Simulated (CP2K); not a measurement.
# Core excitations of acetylbenzene

Aim: the absorption lines of gas-phase acetylbenzene (C K edge), atom by atom, and how they depend on functional, basis and the core-level correction.

Method: linear-response TDDFT with core-valence separation, all-electron GAPW, in CP2K 2026.2.

## 1. The structure

Bond lengths: C1–C2 1.506 Å, C2–O3 1.230 Å, C2–C4 1.494 Å, C4–C5 1.401 Å, C5–C6 1.398 Å, C6–C7 1.394 Å, C7–C8 1.393 Å, C4–C9 1.402 Å, C8–C9 1.396 Å, C1–H10 1.093 Å, C1–H11 1.093 Å, C1–H12 1.095 Å, C5–H13 1.086 Å, C6–H14 1.088 Å. Angles: C1–C2–O3 121.0°, C1–C2–C4 119.0°, O3–C2–C4 120.0°, C2–C1–H10 110.3°, C2–C1–H11 110.3°, C2–C1–H12 109.2°, H10–C1–H11 111.0°, H10–C1–H12 108.0°, H11–C1–H12 108.0°, C2–C4–C5 122.3°, C2–C4–C9 118.4°, C5–C4–C9 119.3°, C4–C5–C6 120.1°, C4–C5–H13 121.7°.

## 2. Geometry

The start structure is a rough guess, built from the bonding pattern.

Contents of run.inp:

```
&GLOBAL
  PROJECT mol
  RUN_TYPE GEO_OPT
  PRINT_LEVEL LOW
  PREFERRED_DIAG_LIBRARY SCALAPACK
&END GLOBAL
&MOTION
  &GEO_OPT
    OPTIMIZER BFGS
    MAX_ITER 60
    MAX_FORCE 6.0E-4
    MAX_DR 6.0E-3
    RMS_DR 3.0E-3
  &END GEO_OPT
&END MOTION
&FORCE_EVAL
  &DFT
    BASIS_SET_FILE_NAME BASIS_MOLOPT_UZH
    POTENTIAL_FILE_NAME POTENTIAL_UZH
    CHARGE 0
    &MGRID
      CUTOFF 320
      REL_CUTOFF 40
    &END MGRID
    &SCF
      EPS_SCF 1.0E-6
      MAX_SCF 60
    &END SCF
    &XC
      &XC_FUNCTIONAL PBE
      &END XC_FUNCTIONAL
    &END XC
  &END DFT
  &SUBSYS
    &CELL
      ABC 15 15 15
      PERIODIC XYZ
    &END CELL
    &TOPOLOGY
      &CENTER_COORDINATES
      &END CENTER_COORDINATES
    &END TOPOLOGY
    &COORD
      C    -2.632600   -0.136600    0.678900
      C    -1.689800    0.565700   -0.263000
      O    -2.101800    1.397600   -1.069200
      C    -0.233800    0.237600   -0.206800
      C     0.286900   -0.701600    0.692200
      C     1.658000   -0.973900    0.705900
      C     2.513400   -0.312600   -0.174400
      C     2.002300    0.623000   -1.071500
      C     0.633600    0.897800   -1.088300
      H    -2.617400   -1.214300    0.496900
      H    -2.370800    0.089200    1.715800
      H    -3.651300    0.222300    0.501200
      H    -0.349400   -1.235200    1.391700
      H     2.060300   -1.703600    1.404900
      H     3.579500   -0.526400   -0.161500
      H     2.667300    1.140100   -1.759000
      H     0.245800    1.630800   -1.793700
    &END COORD
    &KIND C
      BASIS_SET TZV2P-MOLOPT-PBE-GTH-q4
      POTENTIAL GTH-PBE-q4
    &END KIND
    &KIND O
      BASIS_SET TZV2P-MOLOPT-PBE-GTH-q6
      POTENTIAL GTH-PBE-q6
    &END KIND
    &KIND H
      BASIS_SET TZV2P-MOLOPT-PBE-GTH-q1
      POTENTIAL GTH-PBE-q1
    &END KIND
  &END SUBSYS
&END FORCE_EVAL
```

Launch:

```console
$ OMP_NUM_THREADS=2 cp2k.psmp -i run.inp -o run.out
```

Numbers of over 12 decimals in the logs are rounded to 6 here.

What it wrote:

```text
 [... set-up and first SCF ...]
    19 DIIS/Diag.  0.12E-05    2.0     0.00000070       -66.2786001579 -9.24E-13
  *** SCF run converged in    19 steps ***
  Electronic density on regular grids:        -46.0000000435       -0.0000000435
  Core density on regular grids:               45.9999999967       -0.0000000033
  Total charge density on r-space grids:       -0.0000000468
  Total charge density g-space grids:          -0.0000000468
  Overlap energy of the core charge distribution:               4.18234e-06
[...]
Total charge density on r-space grids:        0.0000001200
  Total charge density g-space grids:           0.0000001200
  Overlap energy of the core charge distribution:               3.8814e-06
  Self energy of the core charge distribution:               -159.445826
  Core Hamiltonian energy:                                     49.073786
  Hartree energy:                                              64.331117
  Exchange-correlation energy:                                -20.238903
  Total energy:                                               -66.279823
 ENERGY| Total FORCE_EVAL ( QS ) energy [hartree]            -66.279823
```

It took 8.3 min on 2 threads of Arm Neoverse V1, shared host; peak memory 1.6 GiB; 14 min of CPU time.

The optimisation converged. Bond lengths (Å): C1–C2 1.517, C2–O3 1.232, C2–C4 1.500, C4–C5 1.406, C4–C9 1.406, C5–C6 1.397, C6–C7 1.398, C7–C8 1.401, C8–C9 1.392, C–H 1.090 to 1.100.

## 3. C K edge, PBEh(45%), aug-cc-pVDZ

One atom of each bonding pattern is excited: C1 (bonded to C and 3 H), C2 (bonded to 2 C and O), C4 (bonded to 3 C), C5 (bonded to 2 C and H), C6 (bonded to 2 C and H) and C7 (bonded to 2 C and H). In this conformer some atoms with the same bonds differ in their surroundings; their lines aren't computed.

Contents of run.inp:

```
&GLOBAL
  PROJECT mol
  RUN_TYPE ENERGY
  PRINT_LEVEL LOW
  PREFERRED_DIAG_LIBRARY SCALAPACK
&END GLOBAL
&FORCE_EVAL
  &DFT
    BASIS_SET_FILE_NAME EMSL_BASIS_SETS
    POTENTIAL_FILE_NAME POTENTIAL
    AUTO_BASIS RI_XAS MEDIUM
    CHARGE 0
    &MGRID
      CUTOFF 300
      REL_CUTOFF 50
      NGRIDS 5
    &END MGRID
    &QS
      METHOD GAPW
    &END QS
    &POISSON
      PERIODIC NONE
      PSOLVER WAVELET
    &END POISSON
    &SCF
      SCF_GUESS ATOMIC
      EPS_SCF 1.0E-07
      MAX_SCF 60
    &END SCF
    &XC
      &XC_FUNCTIONAL
        &HYB_GGA_XC_PBEH
          _BETA 0.45
        &END HYB_GGA_XC_PBEH
      &END XC_FUNCTIONAL
      &HF
        FRACTION 0.45
        &MEMORY
          MAX_MEMORY 4800
        &END MEMORY
      &END HF
    &END XC
    &XAS_TDP
      &DONOR_STATES
        DEFINE_EXCITED BY_INDEX
        ATOM_LIST 1 2 4 5 6 7
        STATE_TYPES 1s 1s 1s 1s 1s 1s
        N_SEARCH 9
        LOCALIZE
      &END DONOR_STATES
      TAMM_DANCOFF T
      N_EXCITED 30
      GRID C 150 200
      &KERNEL
        RI_REGION 3
        &XC_FUNCTIONAL
          &HYB_GGA_XC_PBEH
            _BETA 0.45
          &END HYB_GGA_XC_PBEH
        &END XC_FUNCTIONAL
        &EXACT_EXCHANGE
          FRACTION 0.45
        &END EXACT_EXCHANGE
      &END KERNEL
    &END XAS_TDP
    &LOCALIZE
    &END LOCALIZE
  &END DFT
  &SUBSYS
    &CELL
      ABC 16 16 16
      PERIODIC NONE
    &END CELL
    &TOPOLOGY
      &CENTER_COORDINATES
      &END CENTER_COORDINATES
    &END TOPOLOGY
    &COORD
      C    -2.650934   -0.117321    0.663451
      C    -1.684358    0.588416   -0.268961
      O    -2.096250    1.437313   -1.061896
      C    -0.226669    0.241529   -0.211026
      C     0.290613   -0.701898    0.693428
      C     1.658199   -0.985790    0.715630
      C     2.523640   -0.330184   -0.164487
      C     2.016560    0.608941   -1.071480
      C     0.653344    0.891814   -1.094273
      H    -2.624102   -1.205810    0.511133
      H    -2.392161    0.071024    1.715535
      H    -3.660387    0.255363    0.465274
      H    -0.372464   -1.219552    1.385862
      H     2.049174   -1.720143    1.419801
      H     3.590961   -0.551432   -0.147020
      H     2.689403    1.118756   -1.761087
      H     0.235432    1.618975   -1.789882
    &END COORD
    &KIND C
      BASIS_SET aug-cc-pVDZ
      POTENTIAL ALL
    &END KIND
    &KIND O
      BASIS_SET aug-cc-pVDZ
      POTENTIAL ALL
    &END KIND
    &KIND H
      BASIS_SET aug-cc-pVDZ
      POTENTIAL ALL
    &END KIND
  &END SUBSYS
&END FORCE_EVAL
```

What it wrote:

```text
[banner, memory and clock lines left out]
 [... set-up lines ...]
 [... banner ...]
 TOTAL NUMBERS AND MAXIMUM NUMBERS
  Total number of            - Atomic kinds:                                   3
                             - Atoms:                                         17
                             - Shell sets:                                   112
                             - Shells:                                       121
                             - Primitive Cartesian functions:                209
                             - Cartesian basis functions:                    297
                             - Spherical basis functions:                    279
  Maximum angular momentum of the orbital basis functions:                     2
 SCF PARAMETERS         Density guess:                                    ATOMIC
                        max_scf:                                              60
                        max_scf_history:                                       0
                        max_diis:                                              4
                        eps_scf:                                        1.00E-07
                        eps_scf_history:                                0.00E+00
                        eps_diis:                                       1.00E-01
                        eps_eigval:                                     1.00E-05
                        level_shift [a.u.]:                             0.000000
                        Mixing method:                           DIRECT_P_MIXING
                        No outer SCF
 Extrapolation method: initial_guess
 Number of electrons:                                                         64
 Number of occupied orbitals:                                                 32
 Number of molecular orbitals:                                                32
 Number of orbital functions:                                                279
 Number of independent orbital functions:                                    279
 SCF WAVEFUNCTION OPTIMIZATION
  Step     Update method      Time    Convergence         Total energy    Change
     1 P_Mix/Diag. 0.40E+00   54.8     5.93063031      -387.2266944953 -3.87E+02
     2 P_Mix/Diag. 0.40E+00    9.7     3.47451414      -385.8055649961  1.42E+00
     3 P_Mix/Diag. 0.40E+00    9.7     2.06203403      -385.1639891601  6.42E-01
     4 P_Mix/Diag. 0.40E+00    9.7     1.22184733      -384.8595801962  3.04E-01
     5 P_Mix/Diag. 0.40E+00    9.7     0.72298725      -384.7068862643  1.53E-01
     6 P_Mix/Diag. 0.40E+00    9.7     0.42681710      -384.6263868031  8.05E-02
     7 P_Mix/Diag. 0.40E+00    9.7     0.25117153      -384.5822258547  4.42E-02
     8 P_Mix/Diag. 0.40E+00    9.7     0.14722199      -384.5572778544  2.49E-02
     9 P_Mix/Diag. 0.40E+00    9.7     0.08589044      -384.5428922394  1.44E-02
    10 DIIS/Diag.  0.82E-03    9.7     0.07156882      -384.5344822410  8.41E-03
    11 DIIS/Diag.  0.12E-03    9.7     0.00041153      -384.5222155306  1.23E-02
    12 DIIS/Diag.  0.25E-04    9.7     0.00012411      -384.5222155554 -2.48E-08
    13 DIIS/Diag.  0.13E-04    9.7     0.00005011      -384.5222155566 -1.22E-09
    14 DIIS/Diag.  0.48E-05    9.6     0.00001129      -384.5222155569 -3.25E-10
    15 DIIS/Diag.  0.63E-05    9.6     0.00000642      -384.5222155569 -1.93E-12
    16 DIIS/Diag.  0.57E-06    9.6     0.00000265      -384.5222155570 -1.90E-11
    17 DIIS/Diag.  0.17E-06    9.6     0.00000031      -384.5222155570 -9.09E-13
    18 DIIS/Diag.  0.13E-06    9.6     0.00000022      -384.5222155570  1.14E-13
    19 DIIS/Diag.  0.30E-07    9.6     0.00000006      -384.5222155570  3.41E-13
  *** SCF run converged in    19 steps ***
  Electronic density on regular grids:        -47.2370947778       16.7629052222
  Core density on regular grids:               64.0000000000       -0.0000000000
  Hard and soft densities (Lebedev):         -401.9903475097     -385.2274415947
  Total Rho_soft + Rho1_hard - Rho1_soft      -64.0000006929
  Total charge density (r-space):              -0.0000006929
  Total Rho_soft + Rho0_soft (g-space):        -0.0000007950
  Overlap energy of the core charge distribution:               1.45667e-05
  Self energy of the core charge distribution:               -317.095885
  Core Hamiltonian energy:                                    -61.472087
  Hartree energy:                                             120.976645
  Exchange-correlation energy:                                -12.421325
  Hartree-Fock Exchange energy:                               -23.620426
  GAPW| Exc from hard and soft atomic rho1:                   -18.473510
  GAPW| local Eh = 1 center integrals:                        -72.415642
  Total energy:                                              -384.522216
  !===========================================================================!
  !                              XAS TDP                                      !
  !    Starting TDDFPT driven X-rays absorption spectroscopy calculations     !
  !===========================================================================!
  # Create and initialize the XAS_TDP environment
 LOCALIZE| The spread relative to a set of orbitals is computed
 LOCALIZE| Orbitals to be localized: Those with index between          1 and        9
[...]
# Diagonalize localized MOs wrt the KS matrix in the subspace of each excited
    atom for better donor state identification.
  # Assign the relevant subset of the    9  lowest energy MOs to excited atoms
                    Associated    Associated        Distance to   MO spread (Ang^2)
  Spin  MO index    atom index     atom kind    MO center (Ang)   -w_i ln(|z_ij|^2)
     1         2             2             C          8.444E-05           2.755E-02
     1         3             5             C          3.025E-06           2.757E-02
     1         4             7             C          1.198E-06           2.757E-02
     1         5             4             C          5.902E-06           2.757E-02
     1         6             6             C          2.231E-06           2.757E-02
     1         9             1             C          1.944E-05           2.757E-02
  # Integrating the xc kernel on the atomic grids ...
      Excited atom, natoms in RI_REGION:
                 1                    9
                 2                   11
                 4                   13
                 5                   12
                 6                    9
                 7                    9
  # Computing the RI 3-center Coulomb integrals ...
  # Computing the RI 3-center Exchange integrals for batch    1(/   3) of 2 atoms of kind: C
  # Start of calculations for donor state of type 1s for atom   5 of kind C
    The following localized MO(s) have been associated with the donor state(s)
    based on the overlap with the components of a minimal STO basis:
                                             Spin   MO index     overlap(sum)
                                                1          3          0.97230
    The next best overlap for spin 1 is 0.00000 for MO with index    1
    Mulliken population analysis retricted to the associated MO(s) yields:
                                                  Spin  MO index     charge
                                                     1         3      0.970
    Calculations done:
    First singlet XAS excitation energy (eV):                281.066408
  # Start of calculations for donor state of type 1s for atom   7 of kind C
    The following localized MO(s) have been associated with the donor state(s)
    based on the overlap with the components of a minimal STO basis:
                                             Spin   MO index     overlap(sum)
                                                1          4          0.97619
    The next best overlap for spin 1 is 0.00000 for MO with index    1
    Mulliken population analysis retricted to the associated MO(s) yields:
                                                  Spin  MO index     charge
                                                     1         4      0.974
    Calculations done:
    First singlet XAS excitation energy (eV):                281.045810
  # Computing the RI 3-center Exchange integrals for batch    2(/   3) of 2 atoms of kind: C
  # Start of calculations for donor state of type 1s for atom   4 of kind C
    The following localized MO(s) have been associated with the donor state(s)
    based on the overlap with the components of a minimal STO basis:
                                             Spin   MO index     overlap(sum)
                                                1          5          0.97237
    The next best overlap for spin 1 is 0.00000 for MO with index    1
    Mulliken population analysis retricted to the associated MO(s) yields:
                                                  Spin  MO index     charge
                                                     1         5      0.970
    Calculations done:
    First singlet XAS excitation energy (eV):                281.151128
  # Start of calculations for donor state of type 1s for atom   6 of kind C
    The following localized MO(s) have been associated with the donor state(s)
    based on the overlap with the components of a minimal STO basis:
                                             Spin   MO index     overlap(sum)
                                                1          6          0.97285
    The next best overlap for spin 1 is 0.00000 for MO with index    1
    Mulliken population analysis retricted to the associated MO(s) yields:
                                                  Spin  MO index     charge
                                                     1         6      0.971
    Calculations done:
    First singlet XAS excitation energy (eV):                281.432109
  # Computing the RI 3-center Exchange integrals for batch    3(/   3) of 2 atoms of kind: C
  # Start of calculations for donor state of type 1s for atom   1 of kind C
    The following localized MO(s) have been associated with the donor state(s)
    based on the overlap with the components of a minimal STO basis:
                                             Spin   MO index     overlap(sum)
                                                1          9          0.98836
    The next best overlap for spin 1 is 0.00000 for MO with index    1
    Mulliken population analysis retricted to the associated MO(s) yields:
                                                  Spin  MO index     charge
                                                     1         9      0.988
    Calculations done:
    First singlet XAS excitation energy (eV):                282.278199
  # Start of calculations for donor state of type 1s for atom   2 of kind C
    The following localized MO(s) have been associated with the donor state(s)
    based on the overlap with the components of a minimal STO basis:
                                             Spin   MO index     overlap(sum)
                                                1          2          0.99041
    The next best overlap for spin 1 is 0.00000 for MO with index    1
    Mulliken population analysis retricted to the associated MO(s) yields:
                                                  Spin  MO index     charge
                                                     1         2      0.990
    Calculations done:
    First singlet XAS excitation energy (eV):                281.780838
  !===========================================================================!
  !     End of TDDFPT driven X-rays absorption spectroscopy calculations      !
  !===========================================================================!
 ENERGY| Total FORCE_EVAL ( QS ) energy [hartree]           -384.522216
```

The job ended after 4.5 min (2 threads; peak memory 4.9 GiB; 8.1 min of CPU time).

[end of part 1 of 3]

[Banner, clock and machine lines of the logs are left out without a mark of their own.]

[Logs are printed without paths, hosts, clocks, repeated set-up lines and the standing remarks that a program may print on its own settings, such as how far it seeks lower states.]

[Hosts, paths, dates, database ids (printed as entryN), source tags and the programs' standing remarks are cut or masked in the printed files.]
